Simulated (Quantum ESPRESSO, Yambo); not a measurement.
# PtS2 (1T monolayer): Bethe-Salpeter spectra with Yambo, part 2 of 4

Wanted: excitons and ε₂ of PtS2 (1T monolayer).

Quantum ESPRESSO 7.5 and Yambo 5.3.0; PBE and many-body steps on it, plane waves. Known limits of the many-body steps: not at the basis limit; no spin polarisation; d states lean on the start; no spin-orbit coupling; bindings not settled in the k mesh.

So far. Step 4 (Screening and self-energy, 6×6×1 mesh, 92 bands …): The gap on the mesh goes from 2.04 eV to 3.30 eV, a correction of +1.26 eV. Step 5 (Excitons): The lowest state lies at 2.293 eV, 1.004 eV under the direct gap.

## 6. Levels from G0W0

This step: Bethe-Salpeter equation on PBE with G0W0 levels, plane waves, norm-conserving pseudopotentials.

File bse3.in:

```
optics
bss
bse
em1s
dipoles
rim_cut
rim_w
RandQpts= 3000000
RandGvec= 100 RL
CUTGeo= "slab z"
RandGvecW= 9 RL
Chimod= "HARTREE"
BSKmod= "SEX"
BSEmod= "resonant"
BSSmod= "d"
BSENGexx= 30 Ry
BSENGBlk= 6 Ry
% BSEQptR
 1 | 1 |
%
% BSEBands
 10 | 17 |
%
% BEnRange
 0 | 7 | eV
%
% BDmRange
 0.1 | 0.1 | eV
%
BEnSteps= 141
% BLongDir
 1 | 0 | 0 |
%
% BndsRnXs
 1 | 51 |
%
NGsBlkXs= 6 Ry
% LongDrXs
 1 | 1 | 0 |
%
KfnQPdb= "E < ./gw1/ndb.QP"
WRbsWF
```

Run with:

```bash
$ OMP_NUM_THREADS=1 mpirun -n 4 yambo -F bse3.in -J bse3,bse2_W -C bse3 > bse3.log
```

The program printed:

```text
 Yambo, version 5.3.0

 [02] CORE Variables Setup
 =========================

  [... cell, symmetries and grids as in the set-up ...]

  [02.05] Energies & Occupations
  ==============================

  [X] === General ===
  [X] Electronic Temperature                        :  0.000000  0.000000 [eV K]
  [X] Bosonic    Temperature                        :  0.000000  0.000000 [eV K]
  [X] Finite Temperature mode                       : no
  [X] El. density                                   :  0.18084E+24 [cm-3]
  [X] Fermi Level                                   : -0.891573 [eV]

  [X] === Gaps and Widths ===
  [X] Conduction Band Min                           :  2.039184 [eV]
  [X] Valence Band Max                              :  0.000000 [eV]
  [X] Filled Bands                                  :  15
  [X] Empty Bands                                   :   16   92
  [X] Direct Gap                                    :  2.064822 [eV]
  [X] Direct Gap localized at k                     :  2
  [X] Indirect Gap                                  :  2.039184 [eV]
  [X] Indirect Gap between kpts                     :   5   2
  [X] Last valence band width                       :  1.366419 [eV]
  [X] 1st conduction band width                     :  1.156560 [eV]

 [03] Transferred momenta grid and indexing
 ==========================================

 IBZ Q-points                                      :   7
 BZ  Q-points                                      :   36

 K/Q-points units:
 rlu = crystal or reduced units; cc = cartesian coordinates; iku = interal k-units

 Q [1]          [rlu]:  0.000000  0.000000  0.000000
 Q [2]          [rlu]:  0.48455E-17  0.16667       0.0000
 Q [3]          [rlu]:  0.96910E-17  0.33333       0.0000
[...]
[K+QP] === Gaps and Widths ===
  [K+QP] Conduction Band Min                        :  3.296554 [eV]
  [K+QP] Valence Band Max                           :  0.000000 [eV]
  [K+QP] Filled Bands                               :  15
  [K+QP] Empty Bands                                :   16   92
  [K+QP] Direct Gap                                 :  3.296554 [eV]
  [K+QP] Direct Gap localized at k                  :  2
  [K+QP] Indirect Gap                               :  3.296554 [eV]
  [K+QP] Indirect Gap between kpts                  :  2  2
  [K+QP] Last valence band width                    :  1.739161 [eV]
  [K+QP] 1st conduction band width                  :  1.256764 [eV]

  [coarse-grid] Minimum Bare Gap        [ev]:  2.039184
  [coarse-grid] Minimum Gap Correction  [ev]:  1.257370

  Eqp @ K [1]
  -98.31770 -52.46375 -52.46375 -52.35868 -13.66798 -11.44484  -5.20743  -5.20743
  -4.825902 -2.516036 -2.516135 -0.673844 -1.031729 -0.480541 -0.480057  4.553318
    4.55334   6.72587   7.21399   7.72742   8.05427   9.69484  10.10970  10.10970
[...]
Eqp @ K [2]
[...]
Eqp @ K [3]
[...]
Eqp @ K [4]
[...]
Eqp @ K [5]
[...]
Eqp @ K [6]
[...]
Eqp @ K [7]
[...]
3.45467   8.16618  10.28183  10.28183  10.68059  10.70263  11.43466  11.43466
   12.59405  12.59405  12.79983  12.88075  13.38309  13.38309  14.31326  14.31326

 [07] Dipoles
 ============

  [07.01] Setup: observables and procedures
  =========================================

  [WARNING] [r,Vnl^pseudo] included in position and velocity dipoles.

  [WARNING] In case H contains other non local terms, these are neglected

 [08] Static Dielectric Matrix
 =============================

    [09.01.05.03] Main kernel loop
    ==============================

    [09.01.05.04] Wave-Function Phases
    ==================================

    [BSE] WF phases found       :  72.61905 [o/o]

   [09.01.06] BSE solver(s) @q1
   ============================

   [09.01.07] Diago Solver @q1
   ===========================

 [12] Game Over & Game summary
```

Numbers from this step:

| Item | Value |
| --- | --- |
| transitions in the window | 432 |
| direct gap of the transition levels | 3.297 eV |
| lowest state | 2.315 eV |
| first strong exciton (over a fiftieth of the strongest listed) | 2.389 eV |
| binding of the lowest state below the direct gap | 0.9814 eV |

The lowest state lies at 2.315 eV, 0.981 eV under the direct gap.

## 7. Triplet (no exchange term)

This step: Bethe-Salpeter equation on PBE with a scissors shift, plane waves, norm-conserving pseudopotentials.

bse4.in, as its differences from bse3.in of step 6:

```diff
@@ -15,3 +15,3 @@
 BSSmod= "d"
-BSENGexx= 30 Ry
+BSENGexx= 1 RL
 BSENGBlk= 6 Ry
@@ -40,3 +40,5 @@
 %
-KfnQPdb= "E < ./gw1/ndb.QP"
+% KfnQP_E
+ 1.232 | 1.0 | 1.0 |
+%
 WRbsWF
```

Run with:

```bash
$ OMP_NUM_THREADS=1 mpirun -n 4 yambo -F bse4.in -J bse4,bse2_W -C bse4 > bse4.log
```

The program printed:

```text
 Yambo, version 5.3.0

 [02] CORE Variables Setup
 =========================

  [... cell, symmetries and grids as in the set-up ...]

  [02.05] Energies & Occupations
  ==============================

  [X] === General ===
  [X] Electronic Temperature                        :  0.000000  0.000000 [eV K]
  [X] Bosonic    Temperature                        :  0.000000  0.000000 [eV K]
  [X] Finite Temperature mode                       : no
  [X] El. density                                   :  0.18084E+24 [cm-3]
  [X] Fermi Level                                   : -0.891573 [eV]

  [X] === Gaps and Widths ===
  [X] Conduction Band Min                           :  2.039184 [eV]
  [X] Valence Band Max                              :  0.000000 [eV]
  [X] Filled Bands                                  :  15
  [X] Empty Bands                                   :   16   92
  [X] Direct Gap                                    :  2.064822 [eV]
  [X] Direct Gap localized at k                     :  2
  [X] Indirect Gap                                  :  2.039184 [eV]
  [X] Indirect Gap between kpts                     :   5   2
  [X] Last valence band width                       :  1.366419 [eV]
  [X] 1st conduction band width                     :  1.156560 [eV]

 [03] Transferred momenta grid and indexing
 ==========================================

 IBZ Q-points                                      :   7
 BZ  Q-points                                      :   36

 K/Q-points units:
 rlu = crystal or reduced units; cc = cartesian coordinates; iku = interal k-units

 Q [1]          [rlu]:  0.000000  0.000000  0.000000
 Q [2]          [rlu]:  0.48455E-17  0.16667       0.0000
 Q [3]          [rlu]:  0.96910E-17  0.33333       0.0000
[...]
[K+QP] === Gaps and Widths ===
  [K+QP] Conduction Band Min                        :  3.271184 [eV]
  [K+QP] Valence Band Max                           :  0.000000 [eV]
  [K+QP] Filled Bands                               :  15
  [K+QP] Empty Bands                                :   16   92
  [K+QP] Direct Gap                                 :  3.296822 [eV]
  [K+QP] Direct Gap localized at k                  :  2
  [K+QP] Indirect Gap                               :  3.271184 [eV]
  [K+QP] Indirect Gap between kpts                  :   5   2
  [K+QP] Last valence band width                    :  1.366419 [eV]
  [K+QP] 1st conduction band width                  :  1.156560 [eV]

  [coarse-grid] Minimum Bare Gap        [ev]:  2.039184
  [coarse-grid] Minimum Gap Correction  [ev]:  1.232000

  Eqp @ K [1]
  -98.63536 -52.78141 -52.78141 -52.67634 -13.98564 -11.76250  -5.52509  -5.52509
  -5.143562 -2.833696 -2.833696 -0.771738 -0.659837 -0.288475 -0.288475  4.427743
   4.427743  6.600272  7.088387  7.601827  7.928674  9.569245  9.984103  9.984103
[...]
Eqp @ K [2]
[...]
Eqp @ K [3]
[...]
Eqp @ K [4]
[...]
Eqp @ K [5]
[...]
Eqp @ K [6]
[...]
Eqp @ K [7]
[...]
3.37960   8.09112  10.20677  10.20677  10.60552  10.62757  11.35960  11.35960
   12.51899  12.51899  12.72477  12.80568  13.30803  13.30803  14.23820  14.23820

 [07] Dipoles
 ============

  [07.01] Setup: observables and procedures
  =========================================

  [WARNING] [r,Vnl^pseudo] included in position and velocity dipoles.

  [WARNING] In case H contains other non local terms, these are neglected

 [08] Static Dielectric Matrix
 =============================

    [09.01.05.03] Main kernel loop
    ==============================

    [09.01.05.04] Wave-Function Phases
    ==================================

    [BSE] WF phases found       :  72.61905 [o/o]

   [09.01.06] BSE solver(s) @q1
   ============================

   [09.01.07] Diago Solver @q1
   ===========================

 [12] Game Over & Game summary
```

The lowest triplet lies at 2.180 eV; without spin-orbit coupling triplets are dark, so no spectrum is read.

## 8. Beyond Tamm-Dancoff

bse5.in, as its differences from bse4.in of step 7:

```diff
@@ -13,5 +13,5 @@
 BSKmod= "SEX"
-BSEmod= "resonant"
+BSEmod= "coupling"
 BSSmod= "d"
-BSENGexx= 1 RL
+BSENGexx= 30 Ry
 BSENGBlk= 6 Ry
```

Run with:

```bash
$ OMP_NUM_THREADS=1 mpirun -n 4 yambo -F bse5.in -J bse5,bse2_W -C bse5 > bse5.log
```

The program printed:

```text
 Yambo, version 5.3.0

 [02] CORE Variables Setup
 =========================

  [... cell, symmetries and grids as in the set-up ...]

  [02.05] Energies & Occupations
  ==============================

  [X] === General ===
  [X] Electronic Temperature                        :  0.000000  0.000000 [eV K]
  [X] Bosonic    Temperature                        :  0.000000  0.000000 [eV K]
  [X] Finite Temperature mode                       : no
  [X] El. density                                   :  0.18084E+24 [cm-3]
[...]
=========================================

  [WARNING] [r,Vnl^pseudo] included in position and velocity dipoles.

  [WARNING] In case H contains other non local terms, these are neglected

 [08] Static Dielectric Matrix
 =============================

    [09.01.05.03] Main kernel loop
    ==============================

    [09.01.05.04] Wave-Function Phases
    ==================================

    [BSE] WF phases found       :  72.61905 [o/o]

   [09.01.06] BSE solver(s) @q1
   ============================

   [09.01.07] Diago Solver @q1
   ===========================

   [WARNING] Parallel non-herm diag not yet implemented. Switching to LK

 [12] Game Over & Game summary
```

Numbers from this step:

```yaml
transitions_in_the_window: 432
direct_gap_of_the_transition_levels: 3.297 eV
lowest_state: 2.293 eV
first_strong_exciton_over_a_fiftieth_of_the_strongest_listed: 2.351 eV
binding_of_the_lowest_state_below_the_direct_gap: 1.004 eV
```

The lowest state lies at 2.293 eV, 1.004 eV under the direct gap.

## 9. Finite momentum (q 2)

File bse6.in:

```
optics
bss
bse
em1s
dipoles
rim_cut
rim_w
RandQpts= 3000000
RandGvec= 100 RL
CUTGeo= "slab z"
RandGvecW= 9 RL
Chimod= "HARTREE"
BSKmod= "SEX"
BSEmod= "resonant"
BSSmod= "d"
BSENGexx= 30 Ry
BSENGBlk= 6 Ry
% BSEQptR
 2 | 2 |
%
% BSEBands
 12 | 17 |
%
% BEnRange
 0 | 6 | eV
%
% BDmRange
 0.1 | 0.1 | eV
%
BEnSteps= 121
% BLongDir
 1 | 0 | 0 |
%
% BndsRnXs
 1 | 51 |
%
NGsBlkXs= 6 Ry
% LongDrXs
 1 | 1 | 0 |
%
% KfnQP_E
 1.232 | 1.0 | 1.0 |
%
WRbsWF
```

Run with:

```bash
$ OMP_NUM_THREADS=1 mpirun -n 4 yambo -F bse6.in -J bse6,bse2_W -C bse6 > bse6.log
```

The program printed:

```text
 Yambo, version 5.3.0

 [02] CORE Variables Setup
 =========================

  [... cell, symmetries and grids as in the set-up ...]

  [02.05] Energies & Occupations
  ==============================

  [X] === General ===
  [X] Electronic Temperature                        :  0.000000  0.000000 [eV K]
  [X] Bosonic    Temperature                        :  0.000000  0.000000 [eV K]
  [X] Finite Temperature mode                       : no
  [X] El. density                                   :  0.18084E+24 [cm-3]
[...]
[07] Dipoles
 ============

  [07.01] Setup: observables and procedures
  =========================================

  [WARNING] [r,Vnl^pseudo] included in position and velocity dipoles.

  [WARNING] In case H contains other non local terms, these are neglected

 [08] Static Dielectric Matrix
 =============================

    [09.01.05.03] Main kernel loop
    ==============================

    [09.01.05.04] Wave-Function Phases
    ==================================

    [BSE] WF phases found       :  73.80952 [o/o]

   [09.01.06] BSE solver(s) @q2
   ============================

   [09.01.07] Diago Solver @q2
   ===========================

 [12] Game Over & Game summary
```

This step gave:

```yaml
transitions_in_the_window: 288
lowest_state: 2.308 eV
first_strong_exciton_over_a_fiftieth_of_the_strongest_listed: 2.363 eV
```

The lowest state lies at 2.308 eV.

## 10. Finite momentum (q 3)

bse7.in, as its differences from bse6.in of step 9:

```diff
@@ -18,3 +18,3 @@
 % BSEQptR
- 2 | 2 |
+ 3 | 3 |
 %
```

Run with:

```bash
$ OMP_NUM_THREADS=1 mpirun -n 4 yambo -F bse7.in -J bse7,bse2_W -C bse7 > bse7.log
```

The program printed:

```text
 Yambo, version 5.3.0

 [02] CORE Variables Setup
 =========================

  [... cell, symmetries and grids as in the set-up ...]

  [02.05] Energies & Occupations
  ==============================

  [X] === General ===
  [X] Electronic Temperature                        :  0.000000  0.000000 [eV K]
  [X] Bosonic    Temperature                        :  0.000000  0.000000 [eV K]
  [X] Finite Temperature mode                       : no
  [X] El. density                                   :  0.18084E+24 [cm-3]
[...]
[07] Dipoles
 ============

  [07.01] Setup: observables and procedures
  =========================================

  [WARNING] [r,Vnl^pseudo] included in position and velocity dipoles.

  [WARNING] In case H contains other non local terms, these are neglected

 [08] Static Dielectric Matrix
 =============================

    [09.01.05.03] Main kernel loop
    ==============================

    [09.01.05.04] Wave-Function Phases
    ==================================

    [BSE] WF phases found       :  73.80952 [o/o]

   [09.01.06] BSE solver(s) @q3
   ============================

   [09.01.07] Diago Solver @q3
   ===========================

 [12] Game Over & Game summary
```

This step gave:

| Quantity | Value |
| --- | --- |
| transitions in the window | 288 |
| lowest state | 2.320 eV |
| first strong exciton (over a fiftieth of the strongest listed) | 2.351 eV |

The lowest state lies at 2.320 eV.

## 11. RPA with local fields (no direct term)

File bse8.in:

```
optics
bss
bse
em1s
dipoles
rim_cut
rim_w
RandQpts= 3000000
RandGvec= 100 RL
CUTGeo= "slab z"
RandGvecW= 9 RL
Chimod= "HARTREE"
BSKmod= "HARTREE"
BSEmod= "resonant"
BSSmod= "h"
BSENGexx= 30 Ry
BSENGBlk= 6 Ry
% BSEQptR
 1 | 1 |
%
% BSEBands
 7 | 20 |
%
% BEnRange
 0 | 8 | eV
%
% BDmRange
 0.1 | 0.1 | eV
%
BEnSteps= 161
% BLongDir
 1 | 0 | 0 |
%
% BndsRnXs
 1 | 51 |
%
NGsBlkXs= 6 Ry
% LongDrXs
 1 | 1 | 0 |
%
% KfnQP_E
 1.232 | 1.0 | 1.0 |
%
BSHayTrs= -0.02
```

Run with:

```bash
$ OMP_NUM_THREADS=1 mpirun -n 4 yambo -F bse8.in -J bse8,bse2_W -C bse8 > bse8.log
```

The program printed:

```text
 Yambo, version 5.3.0

 [02] CORE Variables Setup
 =========================

  [... cell, symmetries and grids as in the set-up ...]

  [02.05] Energies & Occupations
  ==============================

  [X] === General ===
  [X] Electronic Temperature                        :  0.000000  0.000000 [eV K]
  [X] Bosonic    Temperature                        :  0.000000  0.000000 [eV K]
  [X] Finite Temperature mode                       : no
  [X] El. density                                   :  0.18084E+24 [cm-3]
[...]
Found compatible q grid: 2D
    q_min[ 1 ]:  0.16667      0.47076E-13   0.0000     [rlu]
     0.166667  0.083333  0.000000 [iku]
    q_min[ 2 ]:  0.48455E-17  0.16667       0.0000     [rlu]
     0.48455E-17  0.16667       0.0000     [iku]
    G-vectors :   9

    [09.01.05.02] Main kernel loop
    ==============================

   [09.01.06] BSE solver(s) @q1
   ============================

   [09.01.07] Haydock Solver in the optics basis @q1 using the hermitian scheme
   ============================================================================

   Accuracy (requested)      : -0.020000 [o/o]
   Iterations                :  121

 [12] Game Over & Game summary
```

Numbers from this step:

```yaml
transitions_in_the_window: 1620
direct_gap_of_the_transition_levels: 3.297 eV
```

The Im polarisability of the sheet has structure finer than the step of the table below, so its rows give means over 0.25 eV, whole bins alone (the curve runs from 0 to 8 eV). Peaks (eV: height): BSE 3.550: 18.8, 3.850: 18.2, 4.200: 16.7, 5.150: 11.4, 5.650: 10.2, 7.000: 6.39; no electron-hole interaction 3.350: 27.8, 3.850: 24.2, 4.150: 20.6, 5.100: 10.7.

Sheet polarisability (bohr); field along x; broadening 0.1 eV; transition window only. Limits: finite bands, cutoff and mesh; no spin polarisation; d states lean on the start; no spin-orbit coupling. Im polarisability of the sheet against photon energy; means over each step:

| photon energy (eV) | BSE | no electron-hole interaction |
| --- | --- | --- |
| 0.25 | 0.0859 | 0.101 |
| 0.50 | 0.0977 | 0.116 |
| 0.75 | 0.112 | 0.135 |
| 1.00 | 0.131 | 0.159 |
| 1.25 | 0.155 | 0.191 |
| 1.50 | 0.188 | 0.234 |
| 1.75 | 0.233 | 0.296 |
| 2.00 | 0.299 | 0.388 |
| 2.25 | 0.404 | 0.539 |
| 2.50 | 0.591 | 0.818 |
| 2.75 | 0.994 | 1.45 |
| 3.00 | 2.31 | 3.76 |
| 3.25 | 10.8 | 18.4 |
| 3.50 | 17.2 | 22.8 |
| 3.75 | 13.3 | 18.5 |
| 4.00 | 13.8 | 16.7 |
| 4.25 | 15.1 | 18.1 |
| 4.50 | 12.9 | 12.4 |
| 4.75 | 9.93 | 7.55 |
| 5.00 | 9.23 | 8.54 |
| 5.25 | 9.79 | 8.66 |
| 5.50 | 9.05 | 7.67 |
| 5.75 | 9.31 | 6.32 |
| 6.00 | 4.83 | 3.24 |
| 6.25 | 4.41 | 3.54 |
| 6.50 | 3.11 | 2.46 |
| 6.75 | 3.10 | 3.15 |
| 7.00 | 5.73 | 4.86 |
| 7.25 | 4.34 | 3.96 |
| 7.50 | 4.06 | 3.83 |
| 7.75 | 5.33 | 6.13 |

(Part 2 of 4 ends here.)

[Paths, hosts, dates, memory and timing lines, banners, echoed tables and standing remarks are left out of the program output.]

[Logs are printed without paths, hosts, clocks, repeated set-up lines and the standing remarks that a program may print on its own settings, such as how far it seeks lower states.]

[Runs of the session that timed out or met a known fault of the program may be left out.]

[Hosts, paths, dates, database ids (printed as entryN), source tags and the programs' standing remarks are cut or masked in the printed files.]
